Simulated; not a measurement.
# Os/BeO/Rh: predicting the conductance of a thicker barrier

Set-up. Plane waves with PAW datasets, PBE. Interfaces are relaxed in a short slab (with D3(BJ) where the barrier is layered), set between ideal electrode layers that go on as semi-infinite leads, and the zero-bias conductance G at 300 K comes from T(E) on a typed mesh. The error is the largest of the program's estimates from energy step, mesh, the leads' potential steps and neutrality; its separate bound for narrow resonances between the energies solved isn't counted and can be far larger. The lower electrode is Os (hcp 0001), the upper Rh (fcc 111) and the barrier BeO (wurtzite 0001), on a net of side 2.75 Å; d is the distance between the electrodes' last planes.

The runs shown:

```tsv
planes in the barrier	d (Å)	G (S/m²)	error (%)	lead step (meV)
4	7.29	5.28e12	94	51
8	11.68	4.63e10	89	51
```

Q: A further run has 12 planes, d = 16.07 Å. Fit G ∝ exp(−βd) to the rows shown and predict its conductance.

A: Through two points, β = ln(5.28e12 / 4.63e10) / (11.68 − 7.29) = 4.74 / 4.39 = 1.079 Å⁻¹. From the last point shown, G = 4.63e10 × exp(−1.079 × 4.39) = 4.06e8 S/m².

**The withheld run.** The run gave 1.63e8 S/m², with an error estimate of 66 % and a lead step of 51 meV. The prediction is 2.48 times that, too high by a factor of 2.5. Step by step the slopes are 1.08 and 1.29 Å⁻¹, rising with thickness. How much of this is a real bend and how much error of the rows wasn't traced.

Caveats: The interfaces are ideal, one cell wide, strained to a common net and relaxed from one registry with their symmetry kept. PBE's gaps are too small, so true decay constants are likely larger where the Fermi level lies deep in a gap. No spin-orbit coupling, phonons, disorder or image charges enter. The rows shown are chosen by tests on error estimates (under 100 to 120 %), lead steps (under 150 meV, though the program warns over 25), intact interfaces and, for fits, a steady trend in the rows shown; the data set holds 414 series of this kind, and not all pass.

Wall times in the study that this comes from, which may hold more runs than are used here (PBE, cutoff 420 eV), all on 4 threads of Arm Neoverse V2, shared host:

| run | formula | atoms | k-mesh | wall time |
| --- | --- | --- | --- | --- |
| cell relaxation | Os | 2 | 18×18×7 | 3.3 s |
| cell relaxation | Rh | 3 | 18×18×5 | 6.9 s |
| relaxation of atoms | BeOsRhO | 16 | 12×12×1 | 50 s |
| SCF and transmission | Be2Os11Rh8O2 | 23 | 12×12×1 | 2 min |
| SCF and transmission | Be4Os11Rh8O4 | 27 | 12×12×1 | 2.3 min |
| SCF and transmission | Be6Os11Rh8O6 | 31 | 12×12×1 | 2.6 min |

[Logs are printed without paths, hosts, clocks, repeated set-up lines and the standing remarks that a program may print on its own settings, such as how far it seeks lower states.]
